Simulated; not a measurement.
# Stack of 1T-SnS2 under alpha-Ga2Se3 ferroelectric layer, shifted by a third of the diagonal in a perpendicular field

Wanted: the out-of-plane response of the stack of 1T-SnS2 under alpha-Ga2Se3 ferroelectric layer, shifted by a third of the diagonal. A positive field points along +c.

Main program and level: unnamed code; plane-wave DFT, PBE-D3(BJ), built-in PAW.

## 1. Starting point

The cell holds 8 atoms: 2 S, 1 Sn, 3 Se and 2 Ga. Cell: a = 3.770 Å, b = 3.770 Å, c = 53.835 Å, α = 90.0°, β = 90.0°, γ = 120.0°. Regions: layer 1: 1T-SnS2, 3 atoms (2 S and 1 Sn); layer 2: alpha-Ga2Se3 ferroelectric layer, 5 atoms (3 Se and 2 Ga). Vacuum lies along c.

## 2. Relaxation

The starting cell is a guess, so the in-plane lattice and the atoms are relaxed first, with the slab cut off from its images along the normal.

Input file input.yaml:

```yaml
crystal:
  lattice:
    - [3.77, 0.0, 0.0]
    - [-1.885, 3.2649157723, 0.0]
    - [0.0, 0.0, 53.8353152863]
  atoms:
    - { symbol: S, position: [0.6666666667, 0.3333333333, 0.3937935514] }
    - { symbol: Sn, position: [0.0, 0.0, 0.4106520655] }
    - { symbol: S, position: [0.3333333333, 0.6666666667, 0.4275105796] }
    - { symbol: Se, position: [0.3333333333, 0.6666666667, 0.4841648406] }
    - { symbol: Ga, position: [0.6666666667, 0.3333333333, 0.5071890585] }
    - { symbol: Se, position: [0.6666666667, 0.3333333333, 0.5521409639] }
    - { symbol: Ga, position: [0.0, 0.0, 0.5829874892] }
    - { symbol: Se, position: [0.3333333333, 0.6666666667, 0.6062064486] }
  periodic: [true, true, false]
kpoints:
  mp_grid: { grid: [12, 12, 1] }
hamiltonian:
  xc: pbe
  dispersion: d3bj
scf:
  occupations: { method: fermi_dirac, width: 0.05 }
  convergence: { dr2_threshold: 1.0e-09 }
relax:
  f_tol: 0.004
  max_steps: 90
  cell: {}
output:
  write_potential: true
  write_density: true
  volumetric_format: npy
```

On the command line:

```sh
$ dft run input.yaml --threads 4 --pin off --max-ram 8192MiB --backend cpu --events-out ev --progress --plain --runs-dir out
```

Numbers of over 12 decimals in the logs are rounded to 6 here.

Output:

```text
Warning: relax.cell: scf.convergence.dr2_threshold = 1e-9 eV is looser than the 1.74112613759e-10 eV advised for a relaxation that steers and ends on the stress (1e-10 eV for each atom of the cell: 8, times the square of relax.cell.stress_2d_tol = 0.05 N/m over 21.4 Å (the atoms' height at the walk's start and 5 Å past either face), 2.333e-2 GPa, over a crystal's default 0.05). What an SCF threshold leaves in a stress goes as its square root, and in the free energy as the threshold itself, and one threshold admits the most on a small cell: [figures from the program's tests cut] Set scf.convergence.dr2_threshold to 1.74112613759e-10 eV or tighter. [rest of the remark cut]
Engine: dft, x86_64-unknown-linux-gnu
Pseudopotentials: kind: paw
Pseudopotential: S, paw, valence charge 6, recommended cutoff 420 eV (normal), S.paw
Pseudopotential: Sn, paw, valence charge 14, recommended cutoff 420 eV (normal), Sn.paw
Pseudopotential: Se, paw, valence charge 16, recommended cutoff 420 eV (normal), Se.paw
Pseudopotential: Ga, paw, valence charge 13, recommended cutoff 420 eV (normal), Ga.paw
Functional definition: PBE
  parameter kappa = 0.804
  parameter beta = 0.066725
  exchange = pbe_x(kappa = kappa, mu = beta*pi^2/3)
  correlation = pbe_c(beta = beta)
Crystal: 8 atoms, lattice volume = 662.644 Å³
Basis set: ecut = 420 eV, 12995 PW (Γ), exchange–correlation on 54×54×720 points (8 copies of the dense FFT grid, shifted against one another)
Bands: 60, of which v1, the nominal top of the filled ones, is band 50 counted from 1 (49 counted from 0)
Symmetry: 6 space group operations
Space group: P3m1 (ITA 156), of the structure as read, at distance tolerance 8.7e-5 Å
k-points: 19 of 144 (time reversal used)
Non-local potential: S, projectors of the file, l = 0: 2, l = 1: 2, l = 2: 2
Non-local potential: Sn, projectors of the file, l = 0: 2, l = 1: 2, l = 2: 2, l = 3: 2
Non-local potential: Se, projectors of the file, l = 0: 2, l = 1: 2, l = 2: 3, l = 3: 1
Non-local potential: Ga, projectors of the file, l = 0: 2, l = 1: 2, l = 2: 3, l = 3: 1
PAW form: soft (Blöchl's): semilocal exchange-correlation on the pseudo side does not see the compensation charge
PAW one-centre angular grid: S, 110 points (default); XC on 64 Gauss nodes
PAW one-centre angular grid: Sn, 590 points (default); XC on 64 Gauss nodes
PAW one-centre angular grid: Se, 590 points (default); XC on 64 Gauss nodes
PAW one-centre angular grid: Ga, 590 points (default); XC on 64 Gauss nodes
Initial density: superposition of atomic densities (neutral atoms: chi_scale 0, normalization atom), corrected by the library's trained network
Initial wavefunctions: pseudopotential atomic-orbital guess
Functional: x = pbe(κ = 0.804, μ = 0.219515), c = pbe(β = 0.066725)
SCF iter   1: F=—  HF=-31804.300245 eV  |F-HF|=—  |Δ(HF+E_count)|=         —  Δρ=1.65e-3  dr2=3.38e-1  ethr=1.77e-3  ⟨swp⟩=16.9  Hψ=7242  notcnv=0  defer=21
preconditioner: auto → Resta (q_TF=auto, 1.991 Å⁻¹)  ε∞=1.7  [insulator: Δε(μ)=0.560 eV  Ē_g=14.787 eV  σ=0.050 eV  W_gap=0.99  n_scr=88 (ndim 8)  ℏωp=12.1 eV  f_vac=0.722  D(μ)=0.01/eV (n_scr^D=0)  ε∞_Penn≈1.7  vacuum switching on, ρ_ref=1.6e-2 e/Å³]
SCF iter   2: F=—  HF=-31804.778542 eV  |F-HF|=—  |Δ(HF+E_count)|=   4.78e-1  Δρ=1.01e-2  dr2=5.04e1  ethr=3.38e-4  ⟨swp⟩=5.2  Hψ=2238  notcnv=0  defer=65  recentre
preconditioner: auto → LDOS  [metal: Δε(μ)=0.014 eV  Ē_g=12.437 eV  σ=0.050 eV  W_gap=0.07  n_scr=88 (ndim 8)  ℏωp=11.2 eV  f_vac=0.722  D(μ)=7.79/eV (n_scr^D=24)  β→1.0]
SCF iter   3: F=—  HF=-31804.292682 eV  |F-HF|=—  |Δ(HF+E_count)|=   4.86e-1  Δρ=1.35e-3  dr2=2.67e-1  ethr=3.38e-4  ⟨swp⟩=4.3  Hψ=1849  notcnv=0  defer=59
SCF iter   4: F=—  HF=-31804.279042 eV  |F-HF|=—  |Δ(HF+E_count)|=   1.36e-2  Δρ=1.01e-3  dr2=1.38e-1  ethr=2.67e-4  ⟨swp⟩=1.8  Hψ=1439  notcnv=0  defer=63
SCF iter   5: F=—  HF=-31804.268160 eV  |F-HF|=—  |Δ(HF+E_count)|=   1.09e-2  Δρ=4.23e-4  dr2=2.27e-2  ethr=1.38e-4  ⟨swp⟩=2.6  Hψ=1411  notcnv=0  defer=63
SCF iter   6: F=—  HF=-31804.267691 eV  |F-HF|=—  |Δ(HF+E_count)|=   4.69e-4  Δρ=2.36e-4  dr2=6.14e-3  ethr=2.27e-5  ⟨swp⟩=2.3  Hψ=1576  notcnv=0  defer=77
SCF iter   7: F=—  HF=-31804.267694 eV  |F-HF|=—  |Δ(HF+E_count)|=   3.42e-6  Δρ=1.42e-4  dr2=6.87e-3  ethr=6.14e-6  ⟨swp⟩=2.2  Hψ=1255  notcnv=0  defer=77
SCF iter   8: F=—  HF=-31804.267464 eV  |F-HF|=—  |Δ(HF+E_count)|=   2.30e-4  Δρ=1.02e-4  dr2=3.58e-3  ethr=6.14e-6  ⟨swp⟩=1.2  Hψ=1089  notcnv=0  defer=77
SCF iter   9: F=—  HF=-31804.267246 eV  |F-HF|=—  |Δ(HF+E_count)|=   2.18e-4  Δρ=6.62e-5  dr2=1.25e-3  ethr=3.58e-6  ⟨swp⟩=1.6  Hψ=1133  notcnv=0  defer=77
SCF iter  10: F=—  HF=-31804.267140 eV  |F-HF|=—  |Δ(HF+E_count)|=   1.06e-4  Δρ=3.83e-5  dr2=2.60e-5  ethr=1.25e-6  ⟨swp⟩=2.4  Hψ=1319  notcnv=0  defer=77
SCF iter  11: F=—  HF=-31804.267089 eV  |F-HF|=—  |Δ(HF+E_count)|=   5.11e-5  Δρ=1.87e-5  dr2=9.60e-6  ethr=2.60e-8  ⟨swp⟩=3.1  Hψ=1890  notcnv=0  defer=77
SCF iter  12: F=—  HF=-31804.267093 eV  |F-HF|=—  |Δ(HF+E_count)|=   3.59e-6  Δρ=9.85e-6  dr2=2.01e-6  ethr=9.60e-9  ⟨swp⟩=2.9  Hψ=1726  notcnv=0  defer=77
SCF iter  13: F=—  HF=-31804.267118 eV  |F-HF|=—  |Δ(HF+E_count)|=   2.54e-5  Δρ=2.61e-6  dr2=1.45e-7  ethr=2.01e-9  ⟨swp⟩=3.0  Hψ=1892  notcnv=0  defer=79
SCF iter  14: F=—  HF=-31804.267118 eV  |F-HF|=—  |Δ(HF+E_count)|=   5.46e-9  Δρ=1.18e-6  dr2=2.04e-8  ethr=1.45e-10  ⟨swp⟩=3.2  Hψ=2150  notcnv=0  defer=79
SCF iter  15: F=—  HF=-31804.267118 eV  |F-HF|=—  |Δ(HF+E_count)|=  9.20e-10  Δρ=6.09e-7  dr2=9.69e-9  ethr=2.04e-11  ⟨swp⟩=3.1  Hψ=2002  notcnv=0  defer=79
SCF iter  16: F=—  HF=-31804.267118 eV  |F-HF|=—  |Δ(HF+E_count)|=   1.80e-9  Δρ=2.95e-7  dr2=1.25e-9  ethr=9.69e-12  ⟨swp⟩=2.6  Hψ=1455  notcnv=0  defer=79
SCF iter  17: F=-31804.267118 eV  HF=-31804.267118 eV  |F-HF|=5.82e-10  |Δ(HF+E_count)|=   2.52e-9  Δρ=1.24e-7  dr2=1.71e-10  ethr=1.00e-12  ⟨swp⟩=11.5  Hψ=8171  notcnv=0
SCF 1 converged in 17 iterations: F = -31804.267118 eV  dr2 = 1.71e-10
  greatest PAW one-centre occupation: 1.000 electrons in one spin orbital (limit 2), on the Se atom at site 3 (counted from 0), in its partial waves of l = 2
relax step   1: F+E_penalty+E_count = -31804.26711840 eV  Δ(F+E_penalty+E_count) = +0.000e0 eV  max|allowed force component| = 5.078e0 eV/Å  Δτ_max = 0.0000 Å  P = +18.852 N/m  Ω = 662.644 Å³  fix = [c, alpha, beta]  reactions: c +0.000 N/m  (17 SCF iters, accepted)
Crystal: 8 atoms, lattice volume = 672.198 Å³
Basis set: ecut = 420 eV, 13139 PW (Γ), exchange–correlation on 54×54×720 points (8 copies of the dense FFT grid, shifted against one another)
[...]
relax step  10: F+E_penalty+E_count = -31807.37061504 eV  Δ(F+E_penalty+E_count) = -9.916e-4 eV  max|allowed force component| = 8.785e-2 eV/Å  Δτ_max = 0.0290 Å  P = +0.180 N/m  Ω = 649.392 Å³  energy of the carried Pulay correction = +1.156e-3 eV  fix = [c, alpha, beta]  reactions: c +0.000 N/m  (10 SCF iters, accepted)
relax step  11: F+E_penalty+E_count = -31807.36976433 eV  Δ(F+E_penalty+E_count) = +8.507e-4 eV  max|allowed force component| = 1.365e-1 eV/Å  Δτ_max = 0.0229 Å  P = -0.288 N/m  Ω = 651.834 Å³  energy of the carried Pulay correction = +9.413e-4 eV  fix = [c, alpha, beta]  (9 SCF iters, rejected (line search))
relax step  12: F+E_penalty+E_count = -31807.37136115 eV  Δ(F+E_penalty+E_count) = -7.461e-4 eV  max|allowed force component| = 1.095e-2 eV/Å  Δτ_max = 0.0111 Å  P = +0.046 N/m  Ω = 650.639 Å³  energy of the carried Pulay correction = +1.046e-3 eV  fix = [c, alpha, beta]  reactions: c +0.000 N/m  (9 SCF iters, accepted)
relax step  13: F+E_penalty+E_count = -31807.37140637 eV  Δ(F+E_penalty+E_count) = -4.522e-5 eV  max|allowed force component| = 1.990e-3 eV/Å  Δτ_max = 0.0139 Å  P = +0.009 N/m  Ω = 650.973 Å³  energy of the carried Pulay correction = +1.017e-3 eV  fix = [c, alpha, beta]  reactions: c +0.000 N/m  (9 SCF iters, accepted)
Basis set: ecut = 420 eV, 12803 PW (Γ), exchange–correlation on 50×50×720 points (8 copies of the dense FFT grid, shifted against one another)
Initial wavefunctions: pseudopotential atomic-orbital guess (no wavefunctions were taken with the density)
iter 1 solved again at ethr=2.83e-7 eV; its pass at ethr=3.10e-3 eV (dr2=2.83e-4 eV) is discarded
SCF iter   1: F=—  HF=-31807.370700 eV  |F-HF|=—  |Δ(HF+E_count)|=         —  Δρ=9.72e-6  dr2=1.86e-7  ethr=2.83e-7  ⟨swp⟩=5.9  Hψ=10997  notcnv=0
eigensolver tolerance schedule: the retry pair's looser diagonalisation over-reported the residual by 1519.47 of it (diagonalisation noise at 0.16 of the residual, at the tolerance the schedule requests for it); recorded, not acted on — ethr = c·dr2/N_el stays at c = 1.0e-1
preconditioner: auto → LDOS  [metal: Δε(μ)=0.084 eV  Ē_g=12.607 eV  σ=0.050 eV  W_gap=0.35  n_scr=76 (ndim 8)  ℏωp=11.3 eV  f_vac=0.700  D(μ)=0.78/eV (n_scr^D=6)  β→1.0]
SCF iter   2: F=—  HF=-31807.370726 eV  |F-HF|=—  |Δ(HF+E_count)|=   2.64e-5  Δρ=6.29e-6  dr2=2.78e-7  ethr=1.86e-10  ⟨swp⟩=4.7  Hψ=3724  notcnv=0
SCF iter   3: F=—  HF=-31807.370726 eV  |F-HF|=—  |Δ(HF+E_count)|=   1.49e-7  Δρ=2.99e-6  dr2=1.46e-7  ethr=1.86e-10  ⟨swp⟩=2.3  Hψ=2112  notcnv=0
SCF iter   4: F=—  HF=-31807.370726 eV  |F-HF|=—  |Δ(HF+E_count)|=   4.03e-8  Δρ=9.26e-7  dr2=7.18e-9  ethr=1.46e-10  ⟨swp⟩=2.9  Hψ=1969  notcnv=0
SCF iter   5: F=—  HF=-31807.370726 eV  |F-HF|=—  |Δ(HF+E_count)|=   3.98e-9  Δρ=1.97e-7  dr2=1.04e-9  ethr=7.18e-12  ⟨swp⟩=3.1  Hψ=2528  notcnv=0
SCF iter   6: F=-31807.370726 eV  HF=-31807.370726 eV  |F-HF|=8.66e-10  |Δ(HF+E_count)|=  1.67e-10  Δρ=6.69e-8  dr2=4.68e-11  ethr=1.00e-12  ⟨swp⟩=14.1  Hψ=8330  notcnv=0
SCF 14 converged in 6 iterations: F = -31807.370726 eV  dr2 = 4.68e-11
relax step  14: F+E_penalty+E_count = -31807.37072585 eV  Δ(F+E_penalty+E_count) = +6.805e-4 eV  max|allowed force component| = 1.986e-3 eV/Å  Δτ_max = 0.0000 Å  P = -0.016 N/m  Ω = 650.973 Å³  fix = [c, alpha, beta]  reactions: c -0.000 N/m  stress off target by 1.61e-2 N/m on what of the cell is left free  SCF on the basis re-selected at this cell (its energy is not comparable with the rows above)  (6 SCF iters)
basis re-selected at this cell: Δ(F+E_penalty+E_count) = +6.805e-4 eV, ΔP = -0.025 N/m vs the last step (what re-selecting the basis moved, of the pressure what is left beyond the Pulay correction that the steps carried, after the strain that the cell walked since its last selection, with what the two solves' SCF thresholds leave and, on support functions, any second-order correction that the steps lacked; it is no measure of the basis error at this ecutwfc). The dense FFT grid was sized anew with the basis: this SCF ran on 25×25×360 points, the steps before it on 27×27×360, so part of this shift can come from that change (see relax.cell in the input reference). [rest of the remark cut]
WARN: The output density's exchange-correlation potential varies sharply where the density is thin. Do not read a vacuum level from v_tot or v_xc, or from such a field of the output density. On a cell that repeats whose density bears no net charge and no dipole along the vacuum's axis use v_es (v_loc + v_h of the components); under efield.dipole_correction with no amplitude use v_es + v_field, which holds any externa [...]
SCF converged after 6 iterations
Free energy (F): -31807.370726 eV
Harris-Foulkes:  -31807.370726 eV  (|F-HF|=8.66e-10)
Internal energy: -31807.363924 eV  (E = F + TS)
E sigma→0 (E₀):  -31807.367325 eV
Entropy (-TS):   -0.006802 eV (-0.850 meV/atom)
Fermi energy:    -5.571296 eV
--- Per-component energies (eV) ---
  E_band       = -2731.958642
  E_kinetic    = 986.628382
  E_local      = -655055.390170  (includes V_loc(G=0)·N_el)
  E_nonlocal   = -907.348497
  E_hartree    = 326734.654909
  E_xc         = -1024.120578
  E_vxc        = -677.497270  (∫ρ·V_xc dr)
  E_paw        = -15058.903776  (= ΣΔE_a)
  E_vpaw       = -547.659761  (= ΣTr[D̂ρ^β])
  E_aug_tail   = -0.001969  (compensation charges beyond the density's cutoff)
  E_ewald      = 312519.286747
  E_disp       = -2.168971  (pairwise vdW)
  E_smearing   = -0.006802  (= −TS)
  E_closure    = -0.000000  (closes the sum)
  Σ components = -31807.370726   (vs F -31807.370726, Δ=0.00e0)
--- Forces (eV/Å), atoms counted from 1 ---
  atom   1  S     -0.00000000     0.00000000    -0.00019705
  atom   2  Sn     0.00000000    -0.00000000    -0.00172563
  atom   3  S      0.00000000    -0.00000000     0.00182517
  atom   4  Se    -0.00000000     0.00000000    -0.00060204
  atom   5  Ga     0.00000000    -0.00000000     0.00198597
  atom   6  Se    -0.00000000     0.00000000    -0.00186772
  atom   7  Ga     0.00000000    -0.00000000     0.00015488
  atom   8  Se     0.00000000    -0.00000000     0.00042593
  max |Σ_I F_I| component: 4.95e-7 eV/Å
--- 2D stress c σ (N/m, compression-positive) ---
       -0.016091       0.000000      -0.000000
        0.000000      -0.016091      -0.000000
       -0.000000      -0.000000      -0.000000
  P = ½ c Tr σ = -0.0161 N/m
--- Band table (eV; the first three rows and the last of 19) ---
  k-point 0: bands = [... 46 lower, -5.9672, -5.9672, -5.8252, -5.8252, -4.9745, -4.3302, -3.4510, -3.4084, ... 6 higher]
  k-point 1: bands = [... 46 lower, -6.6444, -6.2758, -6.0854, -5.6777, -4.6503, -3.9325, -3.0616, -3.0034, ... 6 higher]
  k-point 2: bands = [... 46 lower, -7.0227, -6.7192, -6.6853, -5.6509, -4.3709, -3.5496, -2.7869, -2.5464, ... 6 higher]
  k-point 18: bands = [... 46 lower, -7.8354, -7.6196, -7.5343, -6.3359, -4.4631, -3.8062, -3.2472, -1.6236, ... 6 higher]
  the weakly bound empty levels are not read free of the cell's end (no_gap_told)
--- Relaxed structure (13 steps of the walk, 11 accepted, 1 SCFs on fresh bases) ---
  F+E_penalty+E_count = -31807.37072585 eV   max|allowed force component| = 1.986e-3 eV/Å   (the final SCF, on the basis selected at the relaxed cell)
  cell:  # Å, volume = 650.9728 Å³
    - [3.736651, 0, 0]
    - [-1.868325, 3.236034, 0]
    - [0, 0, 53.8353152863]
  atoms:
    - { symbol: S, position: [0.666667, 0.333333, 0.370881] }
    - { symbol: Sn, position: [0, 0, 0.397943] }
    - { symbol: S, position: [0.333333, 0.666667, 0.425121] }
    - { symbol: Se, position: [0.333333, 0.666667, 0.493955] }
    - { symbol: Ga, position: [0.666667, 0.333333, 0.515720] }
    - { symbol: Se, position: [0.666667, 0.333333, 0.559289] }
    - { symbol: Ga, position: [0, 0, 0.588998] }
    - { symbol: Se, position: [0.333333, 0.666667, 0.612738] }
```

Run time: 11 min. Hardware: 4 threads of Intel Xeon at 2.50GHz (Skylake/Cascade Lake), shared host; peak memory 1.5 GiB; 42 min of CPU time.

Step by step:

```tsv
step	energy less that of the first step (eV)	largest force component (eV/Å)	volume (Å³)
1	0.0000	5.0777	662.64
2	-1.5930	3.1182	672.20
3	-2.3813	1.7703	672.63
4	-2.7803	0.7433	668.33
5	-2.9667	0.2457	662.07
6	-3.0659	0.1366	654.13
7	-3.0981	0.2735	652.02
8	-2.9620	1.6872	649.34
9	-3.1025	0.1436	649.23
10	-3.1035	0.0878	649.39
11	-3.1026	0.1365	651.83
12	-3.1042	0.0109	650.64
13	-3.1043	0.0020	650.97
14*	-3.1036	0.0020	650.97
```

Relaxation steps marked * repeat the geometry before them on a plane-wave basis chosen anew for their cell, so energy and pressure can jump there. Relaxation steps 8, 11 were tried and not accepted.

Forces are held to the 6 operations that the run works with; a distortion that breaks them can't arise in this run.

```tsv
cell as run	before	after	change
a (Å)	3.770	3.737	-0.9 %
b (Å)	3.770	3.737	-0.9 %
```

The atoms that moved most (Å, along periodic axes as changes of fractional coordinates times the final cell, across vacuum about the mean position):

```tsv
atom	dx	dy	dz	length
S1	0.000	0.000	-1.233	1.233
Sn2	0.000	0.000	-0.684	0.684
Se4	0.000	0.000	0.527	0.527
Ga5	0.000	0.000	0.459	0.459
Se6	0.000	0.000	0.385	0.385
Se8	0.000	0.000	0.352	0.352
Ga7	0.000	0.000	0.324	0.324
S3	0.000	0.000	-0.129	0.129
```

Numbers from this step:

```yaml
energy_at_zero_smearing: -31807.3673 eV
```

The lattice constant a goes from 3.770 to 3.737 Å.

[end of part 1 of 2]

[Logs are printed without paths, hosts, clocks, repeated set-up lines and the standing remarks that a program may print on its own settings, such as how far it seeks lower states.]

[Hosts, paths, dates, database ids (printed as entryN), source tags and the programs' standing remarks are cut or masked in the printed files.]

[Maps of the electrostatic potential energy from the program leave out the sawtooth potential of an applied field or a dipole correction, so their vacuum need not be flat; planar profiles and work functions include it.]
